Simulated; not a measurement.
# The stack of 1T-PtSe2 under 1T-ZrS2, shifted by a third of the diagonal between two gates, part 2 of 3

How do the bands of the stack of 1T-PtSe2 under 1T-ZrS2, shifted by a third of the diagonal follow a displacement field between two gates?

Plane-wave DFT, PBE-D3(BJ), built-in PAW (the session's first sound run).

So far. Step 2 (Relaxing the slab): The lattice constant a goes from 3.715 to 3.678 Å.

## 3. Gated layer, displacement field 0

The slab is cut off from its images along the normal. Two sheets of opposite charge stand for the gates, so the stack stays neutral in a displacement field; barriers ahead of the sheets keep electrons from leaking to them. The uncharged case sets the zero.

The cell differs from the one that the last finished run ended in (c 40.737 → 46.987 Å).

The input, input.yaml:

```yaml
crystal:
  lattice:
    - [3.6777649384, 0.0, 0.0]
    - [-1.8388824692, 3.1850378658, 0.0]
    - [0.0, 0.0, 46.9870302308]
  atoms:
    - { symbol: Se, position: [0.6666666667, 0.3333333333, 0.4096875224] }
    - { symbol: Pt, position: [0.0, 0.0, 0.438239574] }
    - { symbol: Se, position: [0.3333333333, 0.6666666667, 0.466648484] }
    - { symbol: S, position: [0.0, 0.0, 0.5288920549] }
    - { symbol: Zr, position: [0.3333333333, 0.6666666667, 0.5595834948] }
    - { symbol: S, position: [0.6666666667, 0.3333333333, 0.5903124776] }
  periodic: [true, true, false]
  symmetry: { detect: true }
kpoints:
  mp_grid: { grid: [24, 24, 1] }
  band_path:
    path: [[0, 0, 0], [0.5, 0, 0], [0.33333333, 0.33333333, 0], [0, 0, 0]]
    npoints: 16
hamiltonian:
  xc: pbe
  dispersion: d3bj
scf:
  occupations: { method: fermi_dirac, width: 0.02585 }
  convergence: { dr2_threshold: 1.0e-10 }
output:
  forces: true
  eigenvalues: true
  dos: { projected: true, e_range: [-3, 3], de: 0.01 }
  write_potential: true
  write_density: true
  volumetric_format: npy
  elf: true
external_charges:
  - { charge: 0, barrier: 10, axis: 3, height: 30.737, sigma: 0.25 }
  - { charge: 0, barrier: 10, axis: 3, height: 16.25, sigma: 0.25 }
```

Launch:

```bash
$ dft run input.yaml --threads 4 --pin off --max-ram 6144MiB --backend cpu --events-out ev --progress --plain --runs-dir out
```

Numbers of over 12 decimals in the logs are rounded to 6 here.

The log of the run:

```text
[...]
Crystal: 6 atoms, lattice volume = 550.398 Å³
Basis set: ecut = 420 eV, 10741 PW (Γ), exchange–correlation on 50×50×640 points (8 copies of the dense FFT grid, shifted against one another)
Bands: 45, of which v1, the nominal top of the filled ones, is band 37 counted from 1 (36 counted from 0)
Symmetry: 6 space group operations
[...]
k-points: 61 of 576 (time reversal used)
[...]
SCF iter   1: F=—  HF=-29456.895050 eV  |F-HF|=—  |Δ(HF+E_count)|=         —  Δρ=1.36e-3  dr2=1.09e-1  ethr=1.77e-3  ⟨swp⟩=17.0  Hψ=19733  notcnv=0  defer=10
[...]
SCF iter  15: F=-29456.884028 eV  HF=-29456.884028 eV  |F-HF|=9.24e-10  |Δ(HF+E_count)|=  3.71e-10  Δρ=6.34e-8  dr2=2.32e-11  ethr=1.00e-12  ⟨swp⟩=21.3  Hψ=22338  notcnv=0
SCF 1 converged in 15 iterations: F = -29456.884028 eV  dr2 = 2.32e-11
[...]
NSCF: frozen V_eff on 49 k-points
[...]
SCF converged after 15 iterations
Free energy (F): -29456.884028 eV
[...]
Internal energy: -29456.884021 eV  (E = F + TS)
E sigma→0 (E₀):  -29456.884024 eV
Entropy (-TS):   -0.000007 eV (-0.001 meV/atom)
Fermi energy:    -5.316027 eV
[...]
--- Forces (eV/Å), atoms and charges each counted from 1 ---
  atom   1  Se     0.00000000     0.00000000     0.02959278
  atom   2  Pt     0.00000000    -0.00000000     0.00700411
  atom   3  Se     0.00000000    -0.00000000    -0.00195234
  atom   4  S     -0.00000000     0.00000000     0.00364467
  atom   5  Zr     0.00000000     0.00000000    -0.00709238
  atom   6  S      0.00000000    -0.00000000    -0.01531782
  external charge   1     0.00000000     0.00000000     0.01893604
  external charge   2     0.00000000     0.00000000    -0.03481396
  max |Σ_I F_I| component, the external charges' with the atoms': 1.10e-6 eV/Å
--- Band table (eV; the first three rows and the last of 61) ---
  k-point 0: bands = [... 33 lower, -6.3507, -5.9319, -5.6024, -5.6024, -4.6252, -4.6252, -3.6365, -2.6476, ... 4 higher]
  k-point 1: bands = [... 33 lower, -6.4066, -5.9356, -5.5995, -5.5882, -4.5951, -4.5576, -3.6103, -2.7926, ... 4 higher]
  k-point 2: bands = [... 33 lower, -6.5481, -5.9360, -5.5970, -5.5634, -4.5509, -4.3823, -3.5420, -3.1320, ... 4 higher]
  k-point 60: bands = [... 33 lower, -7.8597, -7.7049, -6.6147, -6.5647, -4.0126, -3.9178, -3.7689, -3.1442, ... 4 higher]
```

Wall time 1.7 min (4 threads of Arm Neoverse V2, shared host); peak memory 1.8 GiB; 6.5 min of CPU time.

This step gave:

```yaml
gap_along_the_path: 0.4408 eV
smallest_direct_gap_along_the_path: 0.9773 eV
gap_the_smaller_of_path_and_mesh: 0.4408 eV
potential_beyond_the_upper_barrier_and_gate_less_the_barrier_from_the_fermi_level: 5.422 eV
```

Running mean over a fixed 2.8 Å (it still follows the layers) of the planar mean; beyond a gate it holds the 10 eV model barrier. The electron's electrostatic potential energy less the Fermi level by z:

z (Å), electron's electrostatic potential energy less the Fermi level (eV) and a bar from the least value:
```
        4       15.2 ##############################
        5       15.2 ##############################
        6       15.2 ##############################
        7       15.2 ##############################
        8       15.2 ##############################
        9       15.2 ##############################
       10       15.2 ##############################
       11       15.2 ##############################
       12       15.2 ##############################
       13       15.2 ##############################
       14       15.2 ##############################
       15       14.5 #############################
       16       11.1 #########################
       17        7.1 ####################
       18        2.2 ##############
       19       -2.4 ########
       20       -7.4 ##
       21       -7.7 #
       22       -3.6 ######
       23        0.6 ############
       24       -0.3 ##########
       25       -5.2 ####
       26       -8.7 
       27       -8.0 #
       28       -2.4 ########
       29        2.3 ##############
       30        7.5 ####################
       31       11.4 #########################
       32       14.8 #############################
       33       15.4 ##############################
       34       15.4 ##############################
       35       15.4 ##############################
       36       15.4 ##############################
       37       15.4 ##############################
       38       15.4 ##############################
       39       15.4 ##############################
       40       15.4 ##############################
       41       15.4 ##############################
       42       15.4 ##############################
       43       15.4 ##############################
```

The density of states has structure finer than the step of the table below, so its rows give means over 0.1 eV, whole bins alone (the curve runs from -3 to 2.2 eV). Peaks (eV: height): -2.94: 8.87, -2.56: 15.0, -2.49: 12.7, -1.68: 8.96, -1.48: 9.53, -0.62: 9.54, 2.04: 8.92.

The density of states by energy, zero at the Fermi level of the run, which the smearing sets inside the gap; means over each step:

```
energy (eV)  density of states (states/eV a cell)
       -2.9                                  4.61
       -2.8                                  3.52
       -2.7                                  4.24
       -2.6                                  12.8
       -2.5                                  8.67
       -2.4                                  4.19
       -2.3                                  3.88
       -2.2                                  5.79
       -2.1                                  6.11
       -2.0                                  5.28
       -1.9                                  3.50
       -1.8                                  3.71
       -1.7                                  7.03
       -1.6                                  6.26
       -1.5                                  7.51
       -1.4                                  3.30
       -1.3                                  2.63
       -1.2                                  3.41
       -1.1                                  3.18
       -1.0                                  2.62
       -0.9                                  2.62
       -0.8                                  2.60
       -0.7                                  2.99
       -0.6                                  5.33
       -0.5                                  2.44
       -0.4                                  2.76
       -0.3                                  4.39
       -0.2                                 0.686
       -0.1                                     0
        0.0                                     0
        0.1                                     0
        0.2                                 0.408
        0.3                                  1.29
        0.4                                  1.44
        0.5                                  1.58
        0.6                                  1.73
        0.7                                  2.28
        0.8                                  3.19
        0.9                                  2.38
        1.0                                  2.85
        1.1                                  3.03
        1.2                                  4.29
        1.3                                  5.90
        1.4                                  3.14
        1.5                                  3.56
        1.6                                  3.17
        1.7                                  3.88
        1.8                                  4.80
        1.9                                  4.98
        2.0                                  7.56
        2.1                                  6.92
```

Projected DOS per atom over height of the atomic layer and energy from the Fermi level. Layers: Se Pt Se S Zr S from below.

Ten even steps from '_' (0.00 states/eV) to '@' (4.60 states/eV), each cell a mean:
```
::::::__==__
::::::__::__
......__..__
::::::__::__
......__--__
________==__
________--__
________::__
____________
____________
::__::______
--..::______
::..::______
......______
......______
::::::::__::
::::::::__::
______::__--
....__--__--
..++....__..
..@@....__::
__..__::..--
```
Columns: height of the atomic layer (Å) from 19.2 to 27.7 (not evenly spaced); rows upwards: energy from the Fermi level (eV) from -2.98 to 2.17.

The electronic bands at the labelled points (eV, zero at the Fermi level of the run, which the smearing sets inside the gap):

```
  point  band 34  band 35  band 36  band 37  band 38  band 39  band 40  band 41
      Γ    -1.03    -0.62    -0.29    -0.29     0.69     0.69     1.68     2.67
halfway    -1.51    -0.92    -0.63    -0.61     0.54     1.18     1.84     2.25
      M    -2.19    -2.12    -1.92    -1.77     0.20     2.15     2.36     2.41
halfway    -2.65    -2.19    -1.53    -1.28     0.86     1.57     1.92     2.34
      K    -2.54    -2.39    -1.30    -1.25     1.30     1.40     1.55     2.17
halfway    -1.54    -1.22    -0.94    -0.41     1.10     1.27     1.49     1.72
      Γ    -1.03    -0.62    -0.29    -0.29     0.69     0.69     1.68     2.67
```

Electrostatic potential energy in the ca plane at fractional y = 0.000, with atoms of Pt and S within 0.2 Å of it. With pseudopotentials it is smooth inside the atoms' cores, unlike the true potential.

Ten even steps from '0' (-45 eV) to '9' (10 eV), each cell a mean:
```
99988888887740000367888751101677777888888889
99988888877762001577788764125677777788888889
99988888777776556677778777666666777778888889
99988888777677777767778877776655667777888889
99988888776667777666778887776555666777888889
99988888776667777666778887776555666777888889
99988888777776666777778877776666677778888889
99988888877764224677788775446677777788888889
99988888887751000477788752003677777888888889
99988888887740000267888740211577777888888889
```
Columns run along c (16.0 Å, from fractional 0.33 to 0.67 of the cell; values clipped at the 3rd and 97th percentile), rows up along a (3.7 Å). Atoms in or near the plane, at fractional coordinates: Pt at (0.44, 0.00), S at (0.53, 0.00).

Valence density in the ca plane at fractional y = 0.000, with atoms of Pt and S within 0.2 Å of it. It is the smooth field of the valence electrons, not physical close to the nuclei.

Ten steps, logarithmic in the rise over the least value, from '0' (0 e/Å³) to '9' (11 e/Å³), each cell a mean:
```
00000000000000000001137999631000134445421100
00000000000000000001235777431100124454321111
00000000000000000011223444322110012333221122
00000000000000000012222222222210001122222223
00000000000000000112332222233210000111223333
00000000000000000012332222232210000111223333
00000000000000000012223333322110011222222222
00000000000000000001224565422100123444321111
00000000000000000001136898631100134555421110
00000000000000000000247999731000135424421100
```
Columns run along c (16.0 Å, from fractional 0.25 to 0.59 of the cell), rows up along a (3.7 Å). Atoms in or near the plane, at fractional coordinates: Pt at (0.44, 0.00), S at (0.53, 0.00).

ELF in the ca plane at fractional y = 0.000, with atoms of Pt and S within 0.2 Å of it. It is the smooth field of the valence electrons, not physical close to the nuclei.

Values, 6 rows by 16 columns, each cell a mean:
```
0.00 0.00 0.00 0.00 0.00 0.00 0.04 0.23 0.57 0.50 0.17 0.21 0.80 0.60 0.47 0.10
0.00 0.00 0.00 0.00 0.00 0.05 0.26 0.43 0.33 0.35 0.40 0.12 0.65 0.71 0.19 0.37
0.00 0.00 0.00 0.00 0.01 0.15 0.57 0.63 0.30 0.38 0.64 0.26 0.13 0.19 0.14 0.54
0.00 0.00 0.00 0.00 0.00 0.12 0.51 0.60 0.31 0.38 0.60 0.21 0.27 0.34 0.12 0.51
0.00 0.00 0.00 0.00 0.00 0.02 0.16 0.33 0.39 0.36 0.29 0.12 0.76 0.79 0.28 0.27
0.00 0.00 0.00 0.00 0.00 0.00 0.03 0.24 0.62 0.56 0.17 0.24 0.75 0.45 0.52 0.07
```
Columns run along c (16.0 Å, from fractional 0.25 to 0.59 of the cell), rows up along a (3.7 Å). Atoms in or near the plane, at fractional coordinates: Pt at (0.44, 0.00), S at (0.53, 0.00).

The gap, the smaller of path and mesh, is 0.441 eV.

## 4. Gated layer, displacement field 0.543 V/nm

input.yaml, as its differences from that of step 3:

```diff
@@ -28,3 +28,2 @@
   eigenvalues: true
-  dos: { projected: true, e_range: [-3, 3], de: 0.01 }
   write_potential: true
@@ -32,5 +31,6 @@
   volumetric_format: npy
-  elf: true
 external_charges:
   - { charge: 0, barrier: 10, axis: 3, height: 30.737, sigma: 0.25 }
+  - { charge: -0.003514, axis: 3, height: 32.237, sigma: 0.5 }
   - { charge: 0, barrier: 10, axis: 3, height: 16.25, sigma: 0.25 }
+  - { charge: 0.003514, axis: 3, height: 14.75, sigma: 0.5 }
```

The log of the run:

```text
[...]
Crystal: 6 atoms, lattice volume = 550.398 Å³
Basis set: ecut = 420 eV, 10741 PW (Γ), exchange–correlation on 50×50×640 points (8 copies of the dense FFT grid, shifted against one another)
Bands: 45, of which v1, the nominal top of the filled ones, is band 37 counted from 1 (36 counted from 0)
Symmetry: 6 space group operations
[...]
k-points: 61 of 576 (time reversal used)
[...]
SCF iter   1: F=—  HF=-29458.672764 eV  |F-HF|=—  |Δ(HF+E_count)|=         —  Δρ=3.45e-2  dr2=1.77e1  ethr=3.10e-3  ⟨swp⟩=16.0  Hψ=19466  notcnv=0
[...]
SCF iter  17: F=-29456.882598 eV  HF=-29456.882598 eV  |F-HF|=1.71e-9  |Δ(HF+E_count)|=  8.73e-10  Δρ=2.73e-8  dr2=1.13e-11  ethr=1.00e-12  ⟨swp⟩=9.9  Hψ=16463  notcnv=0
SCF 1 converged in 17 iterations: F = -29456.882598 eV  dr2 = 1.13e-11
[...]
SCF converged after 17 iterations
Free energy (F): -29456.882598 eV
[...]
Internal energy: -29456.882594 eV  (E = F + TS)
E sigma→0 (E₀):  -29456.882596 eV
Entropy (-TS):   -0.000004 eV (-0.001 meV/atom)
Fermi energy:    -5.318925 eV
[...]
--- Forces (eV/Å), atoms and charges each counted from 1 ---
  atom   1  Se     0.00000000     0.00000000     0.02961536
  atom   2  Pt     0.00000000    -0.00000000     0.00696505
  atom   3  Se     0.00000000    -0.00000000    -0.00177723
  atom   4  S      0.00000000     0.00000000    -0.00484411
  atom   5  Zr    -0.00000000     0.00000000     0.01267570
  atom   6  S      0.00000000    -0.00000000    -0.02554008
  external charge   1     0.00000000     0.00000000     0.01851191
  external charge   2     0.00000000     0.00000000    -0.00009558
  external charge   3     0.00000000     0.00000000    -0.03560472
  external charge   4     0.00000000     0.00000000     0.00009488
  max |Σ_I F_I| component, the external charges' with the atoms': 1.17e-6 eV/Å
--- Band table (eV; the first three rows and the last of 61) ---
  k-point 0: bands = [... 33 lower, -6.3374, -5.9471, -5.6264, -5.6264, -4.6125, -4.6125, -3.6232, -2.6718, ... 4 higher]
  k-point 1: bands = [... 33 lower, -6.3933, -5.9528, -5.6235, -5.6106, -4.5824, -4.5449, -3.5971, -2.8168, ... 4 higher]
  k-point 2: bands = [... 33 lower, -6.5348, -5.9578, -5.6209, -5.5827, -4.5381, -4.3695, -3.5304, -3.1546, ... 4 higher]
  k-point 60: bands = [... 33 lower, -7.8485, -7.7153, -6.6404, -6.5863, -4.0160, -3.9401, -3.7784, -3.1318, ... 4 higher]
```

Wall time 1.8 min (4 threads); peak memory 1.6 GiB; 7.2 min of CPU time.

Numbers from this step:

```yaml
gap_along_the_path: 0.4716 eV
smallest_direct_gap_along_the_path: 1.014 eV
gap_the_smaller_of_path_and_mesh: 0.4716 eV
potential_beyond_the_upper_barrier_and_gate_less_the_barrier_from_the_fermi_level: 5.634 eV
```

Electronic bands along the path, in eV, zero at the Fermi level of the run, which the smearing sets inside the gap:

```
  point  band 34  band 35  band 36  band 37  band 38  band 39  band 40  band 41
      Γ    -1.02    -0.63    -0.31    -0.31     0.71     0.71     1.70     2.65
halfway    -1.49    -0.94    -0.65    -0.63     0.55     1.17     1.85     2.23
      M    -2.19    -2.13    -1.91    -1.79     0.22     2.13     2.35     2.41
halfway    -2.65    -2.18    -1.55    -1.30     0.88     1.54     1.90     2.36
      K    -2.53    -2.40    -1.32    -1.27     1.30     1.38     1.54     2.19
halfway    -1.53    -1.24    -0.96    -0.43     1.11     1.27     1.48     1.71
      Γ    -1.02    -0.63    -0.31    -0.31     0.71     0.71     1.70     2.65
```

The gap, the smaller of path and mesh, is 0.472 eV.

## 5. Gated layer, displacement field 1.09 V/nm

input.yaml, as its differences from that of step 4:

```diff
@@ -33,4 +33,4 @@
   - { charge: 0, barrier: 10, axis: 3, height: 30.737, sigma: 0.25 }
-  - { charge: -0.003514, axis: 3, height: 32.237, sigma: 0.5 }
+  - { charge: -0.007028, axis: 3, height: 32.237, sigma: 0.5 }
   - { charge: 0, barrier: 10, axis: 3, height: 16.25, sigma: 0.25 }
-  - { charge: 0.003514, axis: 3, height: 14.75, sigma: 0.5 }
+  - { charge: 0.007028, axis: 3, height: 14.75, sigma: 0.5 }
```

The log of the run:

```text
[...]
Crystal: 6 atoms, lattice volume = 550.398 Å³
Basis set: ecut = 420 eV, 10741 PW (Γ), exchange–correlation on 50×50×640 points (8 copies of the dense FFT grid, shifted against one another)
Bands: 45, of which v1, the nominal top of the filled ones, is band 37 counted from 1 (36 counted from 0)
Symmetry: 6 space group operations
[...]
k-points: 61 of 576 (time reversal used)
[...]
--- Band table (eV; the first three rows and the last of 61) ---
  k-point 0: bands = [... 33 lower, -6.3241, -5.9623, -5.6508, -5.6508, -4.5996, -4.5996, -3.6098, -2.6966, ... 4 higher]
  k-point 1: bands = [... 33 lower, -6.3799, -5.9700, -5.6480, -5.6333, -4.5695, -4.5320, -3.5838, -2.8415, ... 4 higher]
  k-point 2: bands = [... 33 lower, -6.5214, -5.9801, -5.6455, -5.6022, -4.5252, -4.3567, -3.5191, -3.1773, ... 4 higher]
  k-point 60: bands = [... 33 lower, -7.8373, -7.7253, -6.6667, -6.6083, -4.0227, -3.9631, -3.7849, -3.1193, ... 4 higher]
[key lines of the parts left out:]
SCF converged after 17 iterations
Free energy (F): -29456.879801 eV
Fermi energy:    -5.321787 eV
```

Run time: 1.9 min. Hardware: 4 threads; peak memory 1.6 GiB.

The electronic bands at the labelled points (eV, zero at the Fermi level of the run, which the smearing sets inside the gap):

```
  point  band 34  band 35  band 36  band 37  band 38  band 39  band 40  band 41
      Γ    -1.00    -0.64    -0.33    -0.33     0.72     0.72     1.71     2.63
halfway    -1.48    -0.96    -0.67    -0.65     0.57     1.15     1.87     2.21
      M    -2.18    -2.15    -1.90    -1.80     0.23     2.10     2.33     2.43
halfway    -2.65    -2.17    -1.57    -1.33     0.89     1.52     1.88     2.37
      K    -2.52    -2.40    -1.34    -1.29     1.30     1.36     1.54     2.20
halfway    -1.52    -1.26    -0.98    -0.45     1.12     1.27     1.47     1.70
      Γ    -1.00    -0.64    -0.33    -0.33     0.72     0.72     1.71     2.63
```

The gap, the smaller of path and mesh, is 0.503 eV.

(Continued in part 3 of 3.)

[Logs are printed without paths, hosts, clocks, repeated set-up lines and the standing remarks that a program may print on its own settings, such as how far it seeks lower states.]

[Hosts, paths, dates, database ids (printed as entryN), source tags and the programs' standing remarks are cut or masked in the printed files.]

[Maps of the electrostatic potential energy from the program leave out the sawtooth potential of an applied field or a dipole correction, so their vacuum need not be flat; planar profiles and work functions include it.]
